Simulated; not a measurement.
# 1T-SbSeBr monolayer in a perpendicular field

Wanted: the out-of-plane response of the 1T-SbSeBr monolayer. A positive field points along +c.

Main program and level: unnamed code; plane-wave DFT, PBE-D3(BJ), built-in PAW.

**1. Set-up**

The cell holds 3 atoms: 1 Br, 1 Sb and 1 Se. Its edges and angles: a = 4.120 Å, b = 4.120 Å, c = 36.807 Å, α = 90.0°, β = 90.0°, γ = 120.0°. Vacuum lies along c.

**2. Relaxation**

The starting cell is a guess, so the in-plane lattice and the atoms are relaxed first, with the slab cut off from its images along the normal.

input.yaml reads:

```yaml
crystal:
  lattice:
    - [4.12, 0.0, 0.0]
    - [-2.06, 3.5680246636, 0.0]
    - [0.0, 0.0, 36.8069006322]
  atoms:
    - { symbol: Br, position: [0.6666666667, 0.3333333333, 0.4605114723] }
    - { symbol: Sb, position: [0.0, 0.0, 0.5016276578] }
    - { symbol: Se, position: [0.3333333333, 0.6666666667, 0.5394885277] }
  periodic: [true, true, false]
kpoints:
  mp_grid: { grid: [12, 12, 1] }
hamiltonian:
  xc: pbe
  dispersion: d3bj
scf:
  occupations: { method: fermi_dirac, width: 0.05 }
  convergence: { dr2_threshold: 1.0e-09 }
relax:
  f_tol: 0.004
  max_steps: 90
  cell: {}
output:
  write_potential: true
  write_density: true
  volumetric_format: npy
```

Started as:

```bash
> dft run input.yaml --threads 2 --pin off --max-ram 3072MiB --backend cpu --events-out ev --progress --plain --runs-dir out
```

Numbers of over 12 decimals in the logs are rounded to 6 here.

What it wrote:

```text
Warning: relax.cell: scf.convergence.dr2_threshold = 1e-9 eV is looser than the 1.80084909444e-10 eV advised for a relaxation that steers and ends on the stress (1e-10 eV for each atom of the cell: 3, times the square of relax.cell.stress_2d_tol = 0.05 N/m over 12.9 Å (the atoms' height at the walk's start and 5 Å past either face), 3.874e-2 GPa, over a crystal's default 0.05). What an SCF threshold leaves in a stress goes as its square root, and in the free energy as the threshold itself, and one threshold admits the most on a small cell: [figures from the program's tests cut] Set scf.convergence.dr2_threshold to 1.80084909444e-10 eV or tighter. [rest of the remark cut]
Engine: dft, x86_64-unknown-linux-gnu
Pseudopotentials: kind: paw
Pseudopotential: Br, paw, valence charge 7, recommended cutoff 420 eV (normal), Br.paw
Pseudopotential: Sb, paw, valence charge 15, recommended cutoff 420 eV (normal), Sb.paw
Pseudopotential: Se, paw, valence charge 16, recommended cutoff 420 eV (normal), Se.paw
Functional definition: PBE
  parameter kappa = 0.804
  parameter beta = 0.066725
  exchange = pbe_x(kappa = kappa, mu = beta*pi^2/3)
  correlation = pbe_c(beta = beta)
Crystal: 3 atoms, lattice volume = 541.071 Å³
Basis set: ecut = 420 eV, 10467 PW (Γ), exchange–correlation on 60×60×500 points (8 copies of the dense FFT grid, shifted against one another)
Bands: 23, of which v1, the nominal top of the filled ones, is band 19 counted from 1 (18 counted from 0)
Symmetry: 6 space group operations
Space group: P3m1 (ITA 156), of the structure as read, at distance tolerance 8.1e-5 Å
k-points: 19 of 144 (time reversal used)
Non-local potential: Br, projectors of the file, l = 0: 2, l = 1: 2, l = 2: 2
Non-local potential: Sb, projectors of the file, l = 0: 2, l = 1: 2, l = 2: 2, l = 3: 2
Non-local potential: Se, projectors of the file, l = 0: 2, l = 1: 2, l = 2: 3, l = 3: 1
PAW form: soft (Blöchl's): semilocal exchange-correlation on the pseudo side does not see the compensation charge
PAW one-centre angular grid: Br, 110 points (default); XC on 64 Gauss nodes
PAW one-centre angular grid: Sb, 590 points (default); XC on 64 Gauss nodes
PAW one-centre angular grid: Se, 590 points (default); XC on 64 Gauss nodes
Initial density: superposition of atomic densities (neutral atoms: chi_scale 0, normalization atom), corrected by the library's trained network
Initial wavefunctions: pseudopotential atomic-orbital guess
Functional: x = pbe(κ = 0.804, μ = 0.219515), c = pbe(β = 0.066725)
SCF iter   1: F=—  HF=-14738.400932 eV  |F-HF|=—  |Δ(HF+E_count)|=         —  Δρ=6.51e-4  dr2=4.29e-3  ethr=1.77e-3  ⟨swp⟩=16.4  Hψ=3465  notcnv=0
preconditioner: auto → Resta (q_TF=auto, 1.752 Å⁻¹)  ε∞=1.5  [insulator: Δε(μ)=0.602 eV  Ē_g=9.572 eV  σ=0.050 eV  W_gap=0.99  n_scr=20 (ndim 8)  ℏωp=6.8 eV  f_vac=0.817  D(μ)=0.00/eV (n_scr^D=0)  ε∞_Penn≈1.5  vacuum switching on, ρ_ref=6.6e-3 e/Å³]
SCF iter   2: F=—  HF=-14738.400792 eV  |F-HF|=—  |Δ(HF+E_count)|=   1.40e-4  Δρ=3.69e-4  dr2=1.49e-3  ethr=1.13e-5  ⟨swp⟩=4.0  Hψ=1317  notcnv=0
SCF iter   3: F=—  HF=-14738.401944 eV  |F-HF|=—  |Δ(HF+E_count)|=   1.15e-3  Δρ=3.77e-4  dr2=7.58e-3  ethr=3.93e-6  ⟨swp⟩=3.6  Hψ=909  notcnv=0  recentre
SCF iter   4: F=—  HF=-14738.401327 eV  |F-HF|=—  |Δ(HF+E_count)|=   6.17e-4  Δρ=1.22e-4  dr2=1.71e-4  ethr=3.93e-6  ⟨swp⟩=2.5  Hψ=598  notcnv=0
SCF iter   5: F=—  HF=-14738.401445 eV  |F-HF|=—  |Δ(HF+E_count)|=   1.18e-4  Δρ=3.56e-5  dr2=5.10e-6  ethr=4.51e-7  ⟨swp⟩=2.9  Hψ=706  notcnv=0
SCF iter   6: F=—  HF=-14738.401450 eV  |F-HF|=—  |Δ(HF+E_count)|=   5.16e-6  Δρ=1.37e-5  dr2=7.94e-7  ethr=1.34e-8  ⟨swp⟩=3.2  Hψ=842  notcnv=0
SCF iter   7: F=—  HF=-14738.401436 eV  |F-HF|=—  |Δ(HF+E_count)|=   1.47e-5  Δρ=2.03e-6  dr2=3.09e-8  ethr=2.09e-9  ⟨swp⟩=3.5  Hψ=977  notcnv=0
SCF iter   8: F=—  HF=-14738.401436 eV  |F-HF|=—  |Δ(HF+E_count)|=   9.25e-8  Δρ=5.70e-7  dr2=1.98e-9  ethr=8.14e-11  ⟨swp⟩=2.8  Hψ=861  notcnv=0
SCF iter   9: F=-14738.401436 eV  HF=-14738.401436 eV  |F-HF|=2.64e-9  |Δ(HF+E_count)|=   1.87e-8  Δρ=1.79e-7  dr2=1.45e-10  ethr=2.63e-12  ⟨swp⟩=11.8  Hψ=3248  notcnv=0
SCF 1 converged in 9 iterations: F = -14738.401436 eV  dr2 = 1.45e-10
  greatest PAW one-centre occupation: 1.000 electrons in one spin orbital (limit 2), on the Se atom at site 2 (counted from 0), in its partial waves of l = 2
relax step   1: F+E_penalty+E_count = -14738.40143586 eV  Δ(F+E_penalty+E_count) = +0.000e0 eV  max|allowed force component| = 1.700e0 eV/Å  Δτ_max = 0.0000 Å  P = +2.361 N/m  Ω = 541.071 Å³  fix = [c, alpha, beta]  reactions: c +0.000 N/m  (9 SCF iters, accepted)
Crystal: 3 atoms, lattice volume = 543.538 Å³
Basis set: ecut = 420 eV, 10515 PW (Γ), exchange–correlation on 60×60×500 points (8 copies of the dense FFT grid, shifted against one another)
Initial density: handed on by an earlier stage of this run
Initial wavefunctions: those handed on with the density
iter 1 solved again at ethr=6.36e-4 eV; its pass at ethr=3.10e-3 eV (dr2=2.42e-1 eV) is discarded
SCF iter   1: F=—  HF=-14738.738399 eV  |F-HF|=—  |Δ(HF+E_count)|=         —  Δρ=2.47e-3  dr2=2.69e-1  ethr=6.36e-4  ⟨swp⟩=1.9  Hψ=2774  notcnv=0
eigensolver tolerance schedule calibrated: the retry pair's looser diagonalisation under-reported the residual by θ = 0.10 (0.15/decade); ethr = c·dr2/N_el runs at the constant in force after the calibration composes with the one it found (an armed cap, an earlier calibration), c = 4.6e-2
preconditioner: auto → Resta (q_TF=auto, 1.751 Å⁻¹)  ε∞=1.5  [insulator: Δε(μ)=1.012 eV  Ē_g=9.181 eV  σ=0.050 eV  W_gap=1.00  n_scr=20 (ndim 8)  ℏωp=6.8 eV  f_vac=0.808  D(μ)=0.00/eV (n_scr^D=0)  ε∞_Penn≈1.5  vacuum switching on, ρ_ref=6.1e-3 e/Å³]
SCF iter   2: F=—  HF=-14738.856359 eV  |F-HF|=—  |Δ(HF+E_count)|=   1.18e-1  Δρ=5.54e-3  dr2=1.72e0  ethr=3.27e-4  ⟨swp⟩=6.3  Hψ=1418  notcnv=0  recentre
SCF iter   3: F=—  HF=-14738.709356 eV  |F-HF|=—  |Δ(HF+E_count)|=   1.47e-1  Δρ=1.26e-3  dr2=3.46e-2  ethr=3.27e-4  ⟨swp⟩=6.2  Hψ=1163  notcnv=0
SCF iter   4: F=—  HF=-14738.705253 eV  |F-HF|=—  |Δ(HF+E_count)|=   4.10e-3  Δρ=3.91e-4  dr2=7.88e-4  ethr=4.20e-5  ⟨swp⟩=3.1  Hψ=734  notcnv=0
SCF iter   5: F=—  HF=-14738.705310 eV  |F-HF|=—  |Δ(HF+E_count)|=   5.75e-5  Δρ=9.41e-5  dr2=5.62e-5  ethr=9.56e-7  ⟨swp⟩=3.7  Hψ=957  notcnv=0
SCF iter   6: F=—  HF=-14738.705308 eV  |F-HF|=—  |Δ(HF+E_count)|=   2.53e-6  Δρ=3.87e-5  dr2=6.06e-6  ethr=6.83e-8  ⟨swp⟩=3.6  Hψ=853  notcnv=0
SCF iter   7: F=—  HF=-14738.705296 eV  |F-HF|=—  |Δ(HF+E_count)|=   1.15e-5  Δρ=1.04e-5  dr2=6.85e-7  ethr=7.36e-9  ⟨swp⟩=2.7  Hψ=736  notcnv=0
[...]
SCF iter   8: F=—  HF=-14738.715205 eV  |F-HF|=—  |Δ(HF+E_count)|=   9.20e-6  Δρ=1.29e-6  dr2=1.09e-8  ethr=5.41e-10  ⟨swp⟩=2.9  Hψ=751  notcnv=0
SCF iter   9: F=-14738.715205 eV  HF=-14738.715205 eV  |F-HF|=1.03e-9  |Δ(HF+E_count)|=   1.56e-8  Δρ=3.59e-7  dr2=7.62e-10  ethr=2.63e-12  ⟨swp⟩=10.7  Hψ=3850  notcnv=0
SCF 3 converged in 9 iterations: F = -14738.715205 eV  dr2 = 7.62e-10
relax step   3: F+E_penalty+E_count = -14738.71520531 eV  Δ(F+E_penalty+E_count) = -9.909e-3 eV  max|allowed force component| = 2.766e-1 eV/Å  Δτ_max = 0.1173 Å  P = -1.644 N/m  Ω = 540.657 Å³  energy of the carried Pulay correction = +8.626e-6 eV  fix = [c, alpha, beta]  reactions: c -0.000 N/m  (9 SCF iters, accepted)
[...]
relax step   4: F+E_penalty+E_count = -14738.74405815 eV  Δ(F+E_penalty+E_count) = -2.885e-2 eV  max|allowed force component| = 7.551e-2 eV/Å  Δτ_max = 0.0271 Å  P = -0.775 N/m  Ω = 529.828 Å³  energy of the carried Pulay correction = +2.365e-4 eV  fix = [c, alpha, beta]  reactions: c -0.000 N/m  (9 SCF iters, accepted)
[...]
relax step   5: F+E_penalty+E_count = -14738.75392048 eV  Δ(F+E_penalty+E_count) = -9.862e-3 eV  max|allowed force component| = 5.775e-2 eV/Å  Δτ_max = 0.0125 Å  P = -0.040 N/m  Ω = 516.352 Å³  energy of the carried Pulay correction = +5.267e-4 eV  fix = [c, alpha, beta]  reactions: c -0.000 N/m  (8 SCF iters, accepted)
[...]
relax step   6: F+E_penalty+E_count = -14738.75469824 eV  Δ(F+E_penalty+E_count) = -7.778e-4 eV  max|allowed force component| = 9.767e-3 eV/Å  Δτ_max = 0.0128 Å  P = +0.015 N/m  Ω = 513.474 Å³  energy of the carried Pulay correction = +5.896e-4 eV  fix = [c, alpha, beta]  reactions: c +0.000 N/m  (7 SCF iters, accepted)
[...]
relax step   7: F+E_penalty+E_count = -14738.75471194 eV  Δ(F+E_penalty+E_count) = -1.369e-5 eV  max|allowed force component| = 6.535e-3 eV/Å  Δτ_max = 0.0025 Å  P = -0.012 N/m  Ω = 513.378 Å³  energy of the carried Pulay correction = +5.917e-4 eV  fix = [c, alpha, beta]  reactions: c -0.000 N/m  (7 SCF iters, accepted)
[...]
relax step   8: F+E_penalty+E_count = -14738.75471625 eV  Δ(F+E_penalty+E_count) = -4.315e-6 eV  max|allowed force component| = 3.824e-5 eV/Å  Δτ_max = 0.0007 Å  P = -0.000 N/m  Ω = 513.348 Å³  energy of the carried Pulay correction = +5.924e-4 eV  fix = [c, alpha, beta]  reactions: c -0.000 N/m  (6 SCF iters, accepted)
Basis set: ecut = 420 eV, 10083 PW (Γ), exchange–correlation on 54×54×500 points (8 copies of the dense FFT grid, shifted against one another)
Initial wavefunctions: pseudopotential atomic-orbital guess (no wavefunctions were taken with the density)
iter 1 solved again at ethr=1.52e-6 eV; its pass at ethr=3.10e-3 eV (dr2=5.76e-4 eV) is discarded
SCF iter   1: F=—  HF=-14738.754128 eV  |F-HF|=—  |Δ(HF+E_count)|=         —  Δρ=1.59e-5  dr2=1.68e-7  ethr=1.52e-6  ⟨swp⟩=5.6  Hψ=5037  notcnv=0
eigensolver tolerance schedule: the retry pair's looser diagonalisation over-reported the residual by 3421.19 of it (diagonalisation noise at an unbounded share of the residual, at the tolerance the schedule requests for it); recorded, not acted on — ethr = c·dr2/N_el stays at c = 1.0e-1
SCF iter   2: F=—  HF=-14738.754139 eV  |F-HF|=—  |Δ(HF+E_count)|=   1.17e-5  Δρ=8.39e-6  dr2=7.14e-8  ethr=4.43e-10  ⟨swp⟩=4.5  Hψ=1293  notcnv=0
SCF iter   3: F=—  HF=-14738.754140 eV  |F-HF|=—  |Δ(HF+E_count)|=   1.73e-7  Δρ=2.89e-6  dr2=7.18e-8  ethr=1.88e-10  ⟨swp⟩=2.7  Hψ=741  notcnv=0
SCF iter   4: F=—  HF=-14738.754140 eV  |F-HF|=—  |Δ(HF+E_count)|=   9.88e-9  Δρ=1.56e-6  dr2=8.37e-8  ethr=1.88e-10  ⟨swp⟩=2.9  Hψ=613  notcnv=0
SCF iter   5: F=-14738.754140 eV  HF=-14738.754140 eV  |F-HF|=2.21e-9  |Δ(HF+E_count)|=   4.57e-9  Δρ=8.13e-7  dr2=5.42e-10  ethr=2.63e-12  ⟨swp⟩=16.7  Hψ=4441  notcnv=0
SCF 9 converged in 5 iterations: F = -14738.754140 eV  dr2 = 5.42e-10
relax step   9: F+E_penalty+E_count = -14738.75413966 eV  Δ(F+E_penalty+E_count) = +5.766e-4 eV  max|allowed force component| = 1.164e-4 eV/Å  Δτ_max = 0.0000 Å  P = -0.000 N/m  Ω = 513.348 Å³  fix = [c, alpha, beta]  reactions: c -0.000 N/m  stress off target by 1.31e-4 N/m on what of the cell is left free  SCF on the basis re-selected at this cell (its energy is not comparable with the rows above)  (5 SCF iters)
basis re-selected at this cell: Δ(F+E_penalty+E_count) = +5.766e-4 eV, ΔP = +0.000 N/m vs the last step (what re-selecting the basis moved, of the pressure what is left beyond the Pulay correction that the steps carried, after the strain that the cell walked since its last selection, with what the two solves' SCF thresholds leave and, on support functions, any second-order correction that the steps lacked; it is no measure of the basis error at this ecutwfc). The dense FFT grid was sized anew with the basis: this SCF ran on 27×27×250 points, the steps before it on 30×30×250, so part of this shift can come from that change (see relax.cell in the input reference). [rest of the remark cut]
WARN: The output density's exchange-correlation potential varies sharply where the density is thin. Do not read a vacuum level from v_tot or v_xc, or from such a field of the output density. On a cell that repeats whose density bears no net charge and no dipole along the vacuum's axis use v_es (v_loc + v_h of the components); under efield.dipole_correction with no amplitude use v_es + v_field, which holds any externa [...]
SCF converged after 5 iterations
Free energy (F): -14738.754140 eV
Harris-Foulkes:  -14738.754140 eV  (|F-HF|=2.21e-9)
Internal energy: -14738.754139 eV  (E = F + TS)
E sigma→0 (E₀):  -14738.754140 eV
Entropy (-TS):   -0.000000 eV (-0.000 meV/atom)
Fermi energy:    -5.197321 eV
--- Per-component energies (eV) ---
  E_band       = -1082.948093
  E_kinetic    = 456.219280
  E_local      = -76175.423350  (includes V_loc(G=0)·N_el)
  E_nonlocal   = -164.696351
  E_hartree    = 37690.110687
  E_xc         = -506.082741
  E_vxc        = -296.360249  (∫ρ·V_xc dr)
  E_paw        = -8731.009251  (= ΣΔE_a)
  E_vpaw       = -282.908396  (= ΣTr[D̂ρ^β])
  E_aug_tail   = -0.000598  (compensation charges beyond the density's cutoff)
  E_ewald      = 32692.849021
  E_disp       = -0.720836  (pairwise vdW)
  E_smearing   = -0.000000  (= −TS)
  E_closure    = 0.000000  (closes the sum)
  Σ components = -14738.754140   (vs F -14738.754140, Δ=0.00e0)
--- Forces (eV/Å), atoms counted from 1 ---
  atom   1  Br     0.00000000     0.00000000    -0.00000369
  atom   2  Sb     0.00000000     0.00000000    -0.00011038
  atom   3  Se     0.00000000    -0.00000000     0.00011751
  max |Σ_I F_I| component: 3.44e-6 eV/Å
--- 2D stress c σ (N/m, compression-positive) ---
       -0.000131       0.000000      -0.000000
        0.000000      -0.000131      -0.000000
       -0.000000      -0.000000      -0.000000
  P = ½ c Tr σ = -0.0001 N/m
--- Band table (eV; the first three rows and the last of 19) ---
  k-point 0: bands = [... 15 lower, -7.5608, -7.0690, -7.0690, -6.3616, -4.6237, -3.4983, -3.4983, -0.6952]
  k-point 1: bands = [... 15 lower, -7.6968, -7.3870, -7.0663, -6.0810, -4.3006, -3.5362, -3.3846, -0.5983]
  k-point 2: bands = [... 15 lower, -7.9944, -7.6983, -7.1045, -5.9293, -4.0223, -3.1519, -3.1192, -0.3861]
  k-point 18: bands = [... 15 lower, -9.6316, -7.8625, -7.6385, -6.3675, -3.0373, -2.5731, -1.9356, 1.4608]
  the weakly bound empty levels are not read free of the cell's end (no_gap_told)
--- Relaxed structure (8 steps of the walk, 8 accepted, 1 SCFs on fresh bases) ---
  F+E_penalty+E_count = -14738.75413966 eV   max|allowed force component| = 1.164e-4 eV/Å   (the final SCF, on the basis selected at the relaxed cell)
  cell:  # Å, volume = 513.3484 Å³
    - [4.013065, 0.0, 0]
    - [-2.006532, 3.475416, 0]
    - [0, 0, 36.8069006322]
  atoms:
    - { symbol: Br, position: [0.666667, 0.333333, 0.452026] }
    - { symbol: Sb, position: [2.739565288074784e-18, 0, 0.503699] }
    - { symbol: Se, position: [0.333333, 0.666667, 0.545903] }
```

Run time: 70 s. Hardware: 2 threads of Intel Xeon Platinum 8488C (Sapphire Rapids), shared host; peak memory 0.84 GiB.

The steps of the relaxation:

| step | energy less that of the first step (eV) | largest force component (eV/Å) | volume (Å³) |
| --- | --- | --- | --- |
| 1 | 0.0000 | 1.6997 | 541.07 |
| 2 | -0.3039 | 0.3672 | 543.54 |
| 3 | -0.3138 | 0.2766 | 540.66 |
| 4 | -0.3426 | 0.0755 | 529.83 |
| 5 | -0.3525 | 0.0578 | 516.35 |
| 6 | -0.3533 | 0.0098 | 513.47 |
| 7 | -0.3533 | 0.0065 | 513.38 |
| 8 | -0.3533 | 0.0000 | 513.35 |
| 9* | -0.3527 | 0.0001 | 513.35 |

Relaxation steps marked * repeat the geometry before them on a plane-wave basis chosen anew for their cell, so energy and pressure can jump there.

Forces are held to the 6 operations that the run works with; a distortion that breaks them can't arise in this run.

| cell as run | before | after | change |
| --- | --- | --- | --- |
| a (Å) | 4.120 | 4.013 | -2.6 % |
| b (Å) | 4.120 | 4.013 | -2.6 % |

The atoms that moved most (Å, along periodic axes as changes of fractional coordinates times the final cell, across vacuum about the mean position):

| atom | dx | dy | dz | length |
| --- | --- | --- | --- | --- |
| Br1 | 0.000 | 0.000 | -0.312 | 0.312 |
| Se3 | 0.000 | 0.000 | 0.236 | 0.236 |
| Sb2 | 0.000 | 0.000 | 0.076 | 0.076 |

Final coordinates:

```
Br Sb Se
1.0
     4.01306    0.00000    0.00000
    -2.00653    3.47542    0.00000
     0.00000    0.00000   36.80690
Br Sb Se
1 1 1
Direct
  0.66667 0.33333 0.45203
  0.00000 0.00000 0.50370
  0.33333 0.66667 0.54590
```

The lattice constant a goes from 4.120 to 4.013 Å.

(Part 1 of 2 ends here.)

[Logs are printed without paths, hosts, clocks, repeated set-up lines and the standing remarks that a program may print on its own settings, such as how far it seeks lower states.]

[Hosts, paths, dates, database ids (printed as entryN), source tags and the programs' standing remarks are cut or masked in the printed files.]

[Maps of the electrostatic potential energy from the program leave out the sawtooth potential of an applied field or a dipole correction, so their vacuum need not be flat; planar profiles and work functions include it.]
